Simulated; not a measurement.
# Calculated records

```json
{"subject": "SiSn2 (model cell, started as cuprite): phonons and vibrational spectra", "lattice_ang": [[5.767, 0.0, 0.0], [0.0, 5.767, -0.0], [0.0, -0.0, 5.767]], "atoms": [["Si", 1.0, 0.0, 1.0], ["Si", 0.5, 0.5, 0.5], ["Sn", 0.25, 0.25, 0.25], ["Sn", 0.75, 0.75, 0.25], ["Sn", 0.75, 0.25, 0.75], ["Sn", 0.25, 0.75, 0.75]], "method": "DFT PBEsol, scalar-relativistic, plane waves, PAW", "program": "unnamed code", "settings_of_one_run": "cutoff 420 eV, 6×6×6 k-mesh, 2×2×2 q-mesh, Methfessel-Paxton occupations, smearing width 0.2 eV", "cost": "5 runs, 2.6 min in all on 8 threads of Arm Neoverse V2, shared host (the runs of this entry)", "notes": "The structure was built from a prototype and need not be the compound’s stable phase. The program’s warnings: phonon interpolation lacks quadrupole term and vibrations at or below zero. With no gap, or one that is small against the smearing, the frequencies hang on the k mesh and the smearing, most of all near Kohn anomalies. Spin-orbit coupling is left out, which can matter for the heavy elements here. The starting cell was built on a prototype and not taken from a measurement, so the phase need not exist. These are harmonic frequencies at zero temperature: anharmonic shifts, linewidths and thermal expansion are left out.", "results": {"space_group_after_relaxation_within_0p01_a": "Pn-3m", "volume_per_atom": "32.0 Å³", "electronic_character": "no gap on this mesh", "highest_optical_mode_at_the_zone_centre_no_lo_to_term": "355 cm⁻¹", "lowest_optical_zone_centre_mode": "-88.4 cm⁻¹", "lowest_mode_on_the_q_mesh_acoustic_modes_at_gamma_apart": "-108 cm⁻¹", "highest_frequency_on_the_path_or_at_a_solved_wavevector": "363 cm⁻¹", "imaginary_modes_on_the_2x2x2_q_mesh": "yes"}}
```

[Logs are printed without paths, hosts, clocks, repeated set-up lines and the standing remarks that a program may print on its own settings, such as how far it seeks lower states.]

[Hosts, paths, dates, database ids (printed as entryN), source tags and the programs' standing remarks are cut or masked in the printed files.]
